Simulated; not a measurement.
# K on Ni(110): change of the work function, part 2 of 3

Wanted: Δφ(θ) for K/Ni(110), starting from the longbridge site.

Plane-wave DFT, RPBE, built-in PAW.

So far, work function, upper face (eV): step 2 (the clean slab) 4.37; step 3 (21 atoms, coverage 0.25 ML, cell 2x2) 1.54.

### 4. Adsorbate added, coverage 0.5 ML

System of this step: KNi10 (K/Ni(110)). The cell holds 22 atoms: 20 Ni and 2 K. Cell: a = 7.040 Å, b = 4.978 Å, c = 25.892 Å, α = 90.0°, β = 90.0°, γ = 90.0°. Vacuum lies along c.

Another coverage, to see how the dipoles act on each other as their distance changes.

Input file input.yaml:

```yaml
crystal:
  lattice:
    - [7.04, 0.0, 0.0]
    - [0.0, 4.9780317396, 0.0]
    - [0.0, 0.0, 25.8916696966]
  atoms:
    - { symbol: Ni, position: [0.0, 0.0, 0.3476021479], spin: 0.82 }
    - { symbol: Ni, position: [0.25, 0.25, 0.3956681069], spin: 0.7 }
    - { symbol: Ni, position: [0.0, 0.0, 0.4439301997], spin: 0.74 }
    - { symbol: Ni, position: [0.25, 0.25, 0.4949377719], spin: 0.7 }
    - { symbol: Ni, position: [0.0, 0.0, 0.5385347875], spin: 0.82 }
    - { symbol: Ni, position: [0.0, 0.5, 0.3476021479], spin: 0.82 }
    - { symbol: Ni, position: [0.25, 0.75, 0.3956681069], spin: 0.7 }
    - { symbol: Ni, position: [0.0, 0.5, 0.4439301997], spin: 0.74 }
    - { symbol: Ni, position: [0.25, 0.75, 0.4949377719], spin: 0.7 }
    - { symbol: Ni, position: [0.0, 0.5, 0.5385347875], spin: 0.82 }
    - { symbol: Ni, position: [0.5, 0.0, 0.3476021479], spin: 0.82 }
    - { symbol: Ni, position: [0.75, 0.25, 0.3956681069], spin: 0.7 }
    - { symbol: Ni, position: [0.5, 0.0, 0.4439301997], spin: 0.74 }
    - { symbol: Ni, position: [0.75, 0.25, 0.4949377719], spin: 0.7 }
    - { symbol: Ni, position: [0.5, 0.0, 0.5385347875], spin: 0.82 }
    - { symbol: Ni, position: [0.5, 0.5, 0.3476021479], spin: 0.82 }
    - { symbol: Ni, position: [0.75, 0.75, 0.3956681069], spin: 0.7 }
    - { symbol: Ni, position: [0.5, 0.5, 0.4439301997], spin: 0.74 }
    - { symbol: Ni, position: [0.75, 0.75, 0.4949377719], spin: 0.7 }
    - { symbol: Ni, position: [0.5, 0.5, 0.5385347875], spin: 0.82 }
    - { symbol: K, position: [0.25, 0.0, 0.6523978521] }
    - { symbol: K, position: [0.75, 0.5, 0.6523978521] }
magnetization:
  spin_polarized: true
kpoints:
  mp_grid: { grid: [5, 6, 1] }
hamiltonian:
  xc: rpbe
scf:
  occupations: { method: fermi_dirac, width: 0.1 }
  convergence: { dr2_threshold: 1.0e-08 }
efield:
  axis: 3
  dipole_correction: true
  ramp_position: 0.97
  ramp_width: 0.06
relax:
  f_tol: 0.02
  max_steps: 60
  constraints: [{ sites: [0, 1, 5, 6, 10, 11, 15, 16] }]
output:
  bader: true
  dos: { projected: true, e_range: [-8, 4] }
  write_potential: true
  write_density: true
  volumetric_format: npy
```

Launch:

```
dft run input.yaml --threads 4 --pin off --max-ram 12288MiB --backend cpu --events-out ev --progress --plain --runs-dir out
```

Wall time 26 min (4 threads of Arm Neoverse V2, shared host); peak memory 6.9 GiB; 1.7 h of CPU time.

The steps of the relaxation:

```csv
step,energy less that of the first step (eV),largest force component (eV/Å)
1,0.0000,0.3369
2,-0.0532,0.3009
3,-0.1591,0.1413
4,-0.1821,0.0489
5,-0.1842,0.0115
```

The run keeps the 8 symmetry operations that it works with, so distortions that break them were not tested.

The atoms that moved most (Å):

```
atom      dx      dy      dz  length
 K21   0.000   0.000  -0.426   0.426
 K22   0.000   0.000  -0.426   0.426
Ni20  -0.054   0.000   0.002   0.054
 Ni5  -0.054   0.000   0.002   0.054
Ni10   0.054   0.000   0.002   0.054
Ni15   0.054   0.000   0.002   0.054
Ni19   0.000  -0.021   0.007   0.022
 Ni4   0.000  -0.021   0.007   0.022
```

Numbers from this step:

* energy at zero smearing: -119971.2876 eV
* total moment: 13.43 μB
* work function, upper face: 2.215 eV
* work function, lower face: 4.311 eV
* dipole along the normal: 0.4059 e·Å
* step between the vacuum levels: -2.096 eV

Running mean over 1.245 Å of the planar mean; the ramp of the sawtooth is left out. The electron's electrostatic potential energy less the Fermi level by z:

```csv
z (Å),electron's electrostatic potential energy less the Fermi level (eV)
3.5,4.31
4.0,4.31
4.5,4.31
5.0,4.31
5.5,4.30
6.0,4.29
6.5,4.23
7.0,4.05
7.5,3.40
8.0,0.683
8.5,-4.84
9.0,-9.05
9.5,-10.1
10.0,-10.4
10.5,-10.5
11.0,-10.5
11.5,-10.1
12.0,-9.38
12.5,-9.74
13.0,-11.2
13.5,-11.5
14.0,-9.39
14.5,-4.48
15.0,0.169
15.5,0.291
16.0,-2.40
16.5,-4.10
17.0,-2.92
17.5,-0.633
18.0,0.823
18.5,1.45
19.0,1.80
19.5,2.00
20.0,2.10
20.5,2.16
21.0,2.19
21.5,2.20
22.0,2.21
22.5,2.21
```

The density of states has structure finer than the step of the table below, so its rows give means over 0.25 eV, whole bins alone (the curve runs from -8 to 1.98 eV). Peaks (eV: height): total -2.230: 68.1, -2.170: 71.2, -1.890: 68.8, -1.410: 91.2, -1.260: 79.1, -0.930: 83.0, -0.750: 88.9; up -2.170: 50.5, -2.110: 49.2, -1.890: 42.2, -0.930: 57.0, -0.870: 57.0, -0.750: 60.9, -0.630: 50.0; down -1.680: 47.1, -1.410: 52.2, -1.260: 48.2, -0.150: 39.9, 0.000: 45.4, 0.180: 50.8, 0.240: 44.4.

The density of states by energy, zero at the Fermi level; means over each step; values in states/eV a cell:

| energy (eV) | total | up | down |
| --- | --- | --- | --- |
| -7.75 | 1.75 | 0.839 | 0.906 |
| -7.50 | 1.33 | 0.707 | 0.623 |
| -7.25 | 1.13 | 0.542 | 0.588 |
| -7.00 | 1.70 | 0.865 | 0.831 |
| -6.75 | 1.63 | 0.819 | 0.815 |
| -6.50 | 2.28 | 1.12 | 1.16 |
| -6.25 | 2.65 | 1.35 | 1.31 |
| -6.00 | 2.80 | 1.41 | 1.39 |
| -5.75 | 3.88 | 2.02 | 1.86 |
| -5.50 | 4.36 | 2.29 | 2.07 |
| -5.25 | 4.72 | 2.31 | 2.41 |
| -5.00 | 3.19 | 1.74 | 1.45 |
| -4.75 | 7.42 | 4.55 | 2.87 |
| -4.50 | 7.70 | 4.56 | 3.14 |
| -4.25 | 13.1 | 9.86 | 3.20 |
| -4.00 | 19.4 | 12.5 | 6.89 |
| -3.75 | 25.6 | 15.5 | 10.1 |
| -3.50 | 29.0 | 19.7 | 9.28 |
| -3.25 | 26.2 | 14.6 | 11.5 |
| -3.00 | 42.5 | 23.8 | 18.6 |
| -2.75 | 38.4 | 23.7 | 14.7 |
| -2.50 | 40.0 | 23.3 | 16.7 |
| -2.25 | 55.2 | 32.7 | 22.5 |
| -2.00 | 52.8 | 31.0 | 21.9 |
| -1.75 | 49.6 | 24.4 | 25.2 |
| -1.50 | 64.1 | 31.8 | 32.3 |
| -1.25 | 61.4 | 31.8 | 29.6 |
| -1.00 | 61.4 | 38.1 | 23.3 |
| -0.75 | 78.9 | 49.4 | 29.5 |
| -0.50 | 45.0 | 16.2 | 28.8 |
| -0.25 | 38.1 | 5.43 | 32.7 |
| 0.00 | 37.3 | 4.11 | 33.2 |
| 0.25 | 38.4 | 4.77 | 33.6 |
| 0.50 | 10.4 | 2.78 | 7.66 |
| 0.75 | 11.3 | 4.89 | 6.39 |
| 1.00 | 8.01 | 4.42 | 3.59 |
| 1.25 | 12.7 | 6.34 | 6.34 |
| 1.50 | 8.73 | 3.16 | 5.56 |
| 1.75 | 9.28 | 4.63 | 4.64 |

Projected DOS per atom over height of the atomic layer and energy from the Fermi level. Layers: Ni4 Ni4 Ni4 Ni4 Ni4 K2 from below.

Values in states/eV, 22 rows by 6 columns, each cell a mean:
```
0.26 0.25 0.26 0.26 0.27 0.15
0.29 0.30 0.27 0.33 0.30 0.48
0.32 0.35 0.29 0.37 0.36 0.53
1.02 0.85 1.00 0.85 0.93 0.58
2.33 1.79 1.46 1.79 2.13 0.45
2.66 2.13 2.55 2.33 2.81 0.27
4.02 2.89 2.62 2.75 3.63 0.30
3.70 2.59 3.07 2.56 3.41 0.27
2.62 2.32 1.87 2.38 2.66 0.13
2.41 2.53 2.34 2.40 2.56 0.05
1.73 2.33 1.78 2.25 1.77 0.04
0.98 1.71 1.60 1.81 1.28 0.04
0.78 1.55 1.85 1.55 0.87 0.04
0.47 0.84 1.23 0.82 0.52 0.02
0.20 0.48 0.54 0.47 0.23 0.01
0.13 0.24 0.19 0.24 0.15 0.01
0.15 0.26 0.26 0.26 0.17 0.01
0.12 0.18 0.14 0.17 0.13 0.02
0.06 0.14 0.20 0.14 0.07 0.00
0.03 0.10 0.15 0.10 0.04 0.00
0.02 0.07 0.11 0.07 0.03 0.00
0.03 0.10 0.14 0.10 0.03 0.00
```
Columns: height of the atomic layer (Å) from 9 to 16.5 (not evenly spaced); rows upwards: energy from the Fermi level (eV) from -7.96 to 1.95.

Projected DOS per atom, spin up over height of the atomic layer and energy from the Fermi level. Layers: Ni4 Ni4 Ni4 Ni4 Ni4 K2 from below.

Ten even steps from '0' (0.00 states/eV) to '9' (2.37 states/eV), each cell a mean:
```
000000
000000
000001
000001
000001
344450
976790
956470
643560
666560
553540
243430
244420
123210
011100
000000
000000
000000
000000
000000
000000
000000
```
Columns: height of the atomic layer (Å) from 9 to 16.5 (not evenly spaced); rows upwards: energy from the Fermi level (eV) from -7.96 to 1.95.

Projected DOS per atom, spin down over height of the atomic layer and energy from the Fermi level. Layers: Ni4 Ni4 Ni4 Ni4 Ni4 K2 from below.

Ten even steps from '0' (0.00 states/eV) to '9' (2.17 states/eV), each cell a mean:
```
000000
000001
000001
434331
975780
856570
744460
767670
454540
443450
243420
133320
123210
011100
000000
000000
000000
000000
000000
000000
000000
000000
```
Columns: height of the atomic layer (Å) from 9 to 16.5 (not evenly spaced); rows upwards: energy from the Fermi level (eV) from -7.96 to 1.95.

Site moment by atom:

| atom | site moment (μB) |
| --- | --- |
| Ni1 | 0.816 |
| Ni2 | 0.701 |
| Ni3 | 0.704 |
| Ni4 | 0.666 |
| Ni5 | 0.683 |
| Ni6 | 0.816 |
| Ni7 | 0.701 |
| Ni8 | 0.704 |
| Ni9 | 0.666 |
| Ni10 | 0.683 |
| Ni11 | 0.816 |
| Ni12 | 0.701 |
| Ni13 | 0.704 |
| Ni14 | 0.666 |
| Ni15 | 0.683 |
| Ni16 | 0.816 |
| Ni17 | 0.701 |
| Ni18 | 0.704 |
| Ni19 | 0.666 |
| Ni20 | 0.683 |
| K21 | -0.007 |
| K22 | -0.007 |

The relaxation took 5 steps and lowered the energy by 0.18 eV; the largest force on the free atoms ends at 0.012 eV/Å.

The covered face has 2.22 eV, -2.16 eV against the clean one; the bare back face has moved by -0.01 eV, a measure of how thin the slab is.

### 5. Work function against coverage

This step: plane-wave DFT, RPBE, built-in PAW; work function against coverage.

The runs are now put side by side.

This step gave:

* work function of the clean face: 4.373 eV
* largest change of the work function: -2.829 eV

Work function of the covered face against coverage:

```
coverage (adsorbates/nm²)  work function of the covered face (eV)
                     0.00                                    4.37
                     2.85                                    1.54
                     5.71                                    2.22
```

The dipole per adsorbate comes from the change of the cell's dipole. Coverage, by row:

```
coverage (1/nm²)  coverage (ML)  work function (eV)  change (eV)  dipole per adsorbate, positive end outwards (debye)  mean height of the added atoms over the highest substrate atom (Å)
           2.853           0.25               1.543       -2.829                                                2.629                                                               2.383
           5.707            0.5               2.215       -2.157                                                0.998                                                                2.52
```

### 6. The slab at 0.25 ML, atoms frozen

This step: plane-wave DFT, RPBE, built-in PAW.

System of this step: KNi20 (K/Ni(110)). The cell holds 21 atoms: 20 Ni and 1 K. Its edges and angles: a = 7.040 Å, b = 4.978 Å, c = 25.892 Å, α = 90.0°, β = 90.0°, γ = 90.0°. Vacuum lies along c.

To see where the charge goes, the covered slab, the bare substrate and the adsorbate layer are each run at the same frozen positions and on the same grid.

Input file input.yaml:

```yaml
crystal:
  lattice:
    - [7.04, 0.0, 0.0]
    - [0.0, 4.9780317396, 0.0]
    - [0.0, 0.0, 25.8916696966]
  atoms:
    - { symbol: Ni, position: [0.0, 0.0, 0.3476021479], spin: 0.7 }
    - { symbol: Ni, position: [0.25, 0.25, 0.3956681069], spin: 0.7 }
    - { symbol: Ni, position: [0.0029015461, 0.0, 0.4432004157], spin: 0.7 }
    - { symbol: Ni, position: [0.25, 0.2491319633, 0.4977454451], spin: 0.7 }
    - { symbol: Ni, position: [-0.0127763979, 0.0, 0.5374171557], spin: 0.7 }
    - { symbol: Ni, position: [0.0, 0.5, 0.3476021479], spin: 0.7 }
    - { symbol: Ni, position: [0.25, 0.75, 0.3956681069], spin: 0.7 }
    - { symbol: Ni, position: [0.0038026748, 0.5, 0.4439064272], spin: 0.7 }
    - { symbol: Ni, position: [0.25, 0.7508680367, 0.4977454451], spin: 0.7 }
    - { symbol: Ni, position: [-0.0050093377, 0.5, 0.5400245004], spin: 0.7 }
    - { symbol: Ni, position: [0.5, 0.0, 0.3476021479], spin: 0.7 }
    - { symbol: Ni, position: [0.75, 0.25, 0.3956681069], spin: 0.7 }
    - { symbol: Ni, position: [0.4970984539, 0.0, 0.4432004157], spin: 0.7 }
    - { symbol: Ni, position: [0.75, 0.253493769, 0.4927609607], spin: 0.7 }
    - { symbol: Ni, position: [0.5127763979, 0.0, 0.5374171557], spin: 0.7 }
    - { symbol: Ni, position: [0.5, 0.5, 0.3476021479], spin: 0.7 }
    - { symbol: Ni, position: [0.75, 0.75, 0.3956681069], spin: 0.7 }
    - { symbol: Ni, position: [0.4961973252, 0.5, 0.4439064272], spin: 0.7 }
    - { symbol: Ni, position: [0.75, 0.746506231, 0.4927609607], spin: 0.7 }
    - { symbol: Ni, position: [0.5050093377, 0.5, 0.5400245004], spin: 0.7 }
    - { symbol: K, position: [0.25, 0.0, 0.6320446344] }
magnetization:
  spin_polarized: true
kpoints:
  mp_grid: { grid: [5, 6, 1] }
hamiltonian:
  xc: rpbe
scf:
  occupations: { method: fermi_dirac, width: 0.1 }
  convergence: { dr2_threshold: 1.0e-08 }
efield:
  axis: 3
  dipole_correction: true
  ramp_position: 0.97
  ramp_width: 0.06
output:
  write_potential: true
  write_density: true
  volumetric_format: npy
```

Run time: 7 min. Hardware: 4 threads; peak memory 7 GiB; 28 min of CPU time.

This step gave:

| Quantity | Value |
| --- | --- |
| energy at zero smearing | -118428.7003 eV |
| total moment | 13.74 μB |
| work function, upper face | 1.545 eV |
| work function, lower face | 4.320 eV |
| dipole along the normal | 0.5374 e·Å |
| step between the vacuum levels | -2.775 eV |

The work function of the upper face is 1.54 eV.

### 7. The substrate of the 0.25 ML cell alone

System of this step: K/Ni(110), substrate alone, atoms held. The cell holds 20 atoms: 20 Ni. Cell: a = 7.040 Å, b = 4.978 Å, c = 25.892 Å, α = 90.0°, β = 90.0°, γ = 90.0°. Vacuum lies along c.

The second part, atoms unmoved.

Input file input.yaml:

```yaml
crystal:
  lattice:
    - [7.04, 0.0, 0.0]
    - [0.0, 4.9780317396, 0.0]
    - [0.0, 0.0, 25.8916696966]
  atoms:
    - { symbol: Ni, position: [0.0, 0.0, 0.3476021479], spin: 0.82 }
    - { symbol: Ni, position: [0.25, 0.25, 0.3956681069], spin: 0.69 }
    - { symbol: Ni, position: [0.0029015461, 0.0, 0.4432004157], spin: 0.72 }
    - { symbol: Ni, position: [0.25, 0.2491319633, 0.4977454451], spin: 0.68 }
    - { symbol: Ni, position: [-0.0127763979, 0.0, 0.5374171557], spin: 0.71 }
    - { symbol: Ni, position: [0.0, 0.5, 0.3476021479], spin: 0.82 }
    - { symbol: Ni, position: [0.25, 0.75, 0.3956681069], spin: 0.69 }
    - { symbol: Ni, position: [0.0038026748, 0.5, 0.4439064272], spin: 0.72 }
    - { symbol: Ni, position: [0.25, 0.7508680367, 0.4977454451], spin: 0.68 }
    - { symbol: Ni, position: [-0.0050093377, 0.5, 0.5400245004], spin: 0.76 }
    - { symbol: Ni, position: [0.5, 0.0, 0.3476021479], spin: 0.82 }
    - { symbol: Ni, position: [0.75, 0.25, 0.3956681069], spin: 0.7 }
    - { symbol: Ni, position: [0.4970984539, 0.0, 0.4432004157], spin: 0.72 }
    - { symbol: Ni, position: [0.75, 0.253493769, 0.4927609607], spin: 0.68 }
    - { symbol: Ni, position: [0.5127763979, 0.0, 0.5374171557], spin: 0.71 }
    - { symbol: Ni, position: [0.5, 0.5, 0.3476021479], spin: 0.82 }
    - { symbol: Ni, position: [0.75, 0.75, 0.3956681069], spin: 0.7 }
    - { symbol: Ni, position: [0.4961973252, 0.5, 0.4439064272], spin: 0.72 }
    - { symbol: Ni, position: [0.75, 0.746506231, 0.4927609607], spin: 0.68 }
    - { symbol: Ni, position: [0.5050093377, 0.5, 0.5400245004], spin: 0.76 }
magnetization:
  spin_polarized: true
kpoints:
  mp_grid: { grid: [5, 6, 1] }
hamiltonian:
  xc: rpbe
scf:
  occupations: { method: fermi_dirac, width: 0.1 }
  convergence: { dr2_threshold: 1.0e-08 }
efield:
  axis: 3
  dipole_correction: true
  ramp_position: 0.97
  ramp_width: 0.06
output:
  write_potential: true
  write_density: true
  volumetric_format: npy
```

It took 6.4 min on 4 threads; peak memory 6.9 GiB; 25 min of CPU time.

Numbers from this step:

```yaml
energy_at_zero_smearing: -116885.6686 eV
total_moment: 14.40 μB
work_function_upper_face: 4.395 eV
work_function_lower_face: 4.318 eV
dipole_along_the_normal: -0.01479 e·Å
step_between_the_vacuum_levels: 0.07634 eV
```

Site moment by atom:

```
atom  site moment (μB)
 Ni1             0.813
 Ni2             0.700
 Ni3             0.738
 Ni4             0.703
 Ni5             0.814
 Ni6             0.815
 Ni7             0.700
 Ni8             0.735
 Ni9             0.703
Ni10             0.820
Ni11             0.813
Ni12             0.706
Ni13             0.738
Ni14             0.700
Ni15             0.814
Ni16             0.815
Ni17             0.706
Ni18             0.735
Ni19             0.700
Ni20             0.820
```

The work function of the upper face is 4.39 eV.

### 8. The adsorbate layer of the 0.25 ML cell alone

System of this step: K/Ni(110), adsorbate layer alone, atoms held. The cell holds 1 atom: 1 K. Its edges and angles: a = 7.040 Å, b = 4.978 Å, c = 25.892 Å, α = 90.0°, β = 90.0°, γ = 90.0°. Vacuum lies along c.

The third part; a free layer of atoms may carry a moment, so spin is on.

input.yaml, the sections that differ from step 7:

```yaml
crystal:
  lattice:
    - [7.04, 0.0, 0.0]
    - [0.0, 4.9780317396, 0.0]
    - [0.0, 0.0, 25.8916696966]
  atoms:
    - { symbol: K, position: [0.25, 0.0, 0.6320446344], spin: 1.0 }
# magnetization, kpoints, hamiltonian, scf, efield, output: as in step 7
```

The job ended after 9.3 s (4 threads; peak memory 1 GiB; 36 s of CPU time).

Numbers from this step:

```
energy at zero smearing   : -1541.6398 eV
work function, upper face : 2.395 eV
dipole along the normal   : 1.78e-5 e·Å
```

At this spacing and smearing the free layer keeps no moment.

### 9. Density difference at 0.25 ML

This step: plane-wave DFT, RPBE, built-in PAW; density difference on adsorption.

The densities of the parts are taken from that of the whole and averaged over planes; the first moment of what is left gives the step in the potential.

Numbers from this step:

- largest charge moved: 0.007050 e/Å²
- potential step from the moved charge: -2.852 eV

The electron density difference oscillates, so the rows of the table below give means over windows of 1 Å about each position, cut where the curve ends. Its maxima inside the range that stand out by 2 % of the span (Å: e/Å³): 10.5: 1.9e-4, 11.5: 4.4e-4, 12.1: 4.8e-4, 14.0: -0.00113, 15.0: 0.0102, 17.0: -0.00179. Its minima: 11.2: -5.5e-4, 11.8: -5.4e-4, 13.7: -0.00210, 14.1: -0.00237, 16.5: -0.00206, 17.7: -0.00298.

Planar mean, whole system less its parts. Electron density difference against z; means over each step:

```
z (Å)  electron density difference (e/Å³)
    6                             -3.7e-7
    7                              2.2e-6
    8                              2.1e-5
    9                             -1.2e-5
   10                             -7.3e-5
   11                             -3.9e-5
   12                              3.0e-5
   13                             -8.2e-4
   14                             -8.3e-4
   15                             0.00813
   16                             -2.9e-4
   17                            -0.00212
   18                            -0.00260
   19                            -0.00109
   20                             -2.6e-4
   21                             -5.0e-5
   22                             -6.0e-6
   23                              2.5e-7
```

Planar mean, whole system less its parts. Table of electrons moved below z by z:

z (Å), electrons moved below z (e/Å²) and a bar from the least value:
```
        7    0.00000 ######
        8    0.00001 ######
        9    0.00000 ######
       10   -0.00005 ######
       11   -0.00004 ######
       12   -0.00015 ######
       13   -0.00029 #####
       14   -0.00184 
       15    0.00342 ##################
       16    0.00687 ##############################
       17    0.00504 ########################
       18    0.00237 ##############
       19    0.00062 ########
       20    0.00012 #######
       21    0.00002 ######
       22    0.00000 ######
       23    0.00000 ######
       24    0.00000 ######
```

(Part 2 of 3 ends here.)

[Logs are printed without paths, hosts, clocks, repeated set-up lines and the standing remarks that a program may print on its own settings, such as how far it seeks lower states.]

[Hosts, paths, dates, database ids (printed as entryN), source tags and the programs' standing remarks are cut or masked in the printed files.]

[Maps of the electrostatic potential energy from the program leave out the sawtooth potential of an applied field or a dipole correction, so their vacuum need not be flat; planar profiles and work functions include it.]
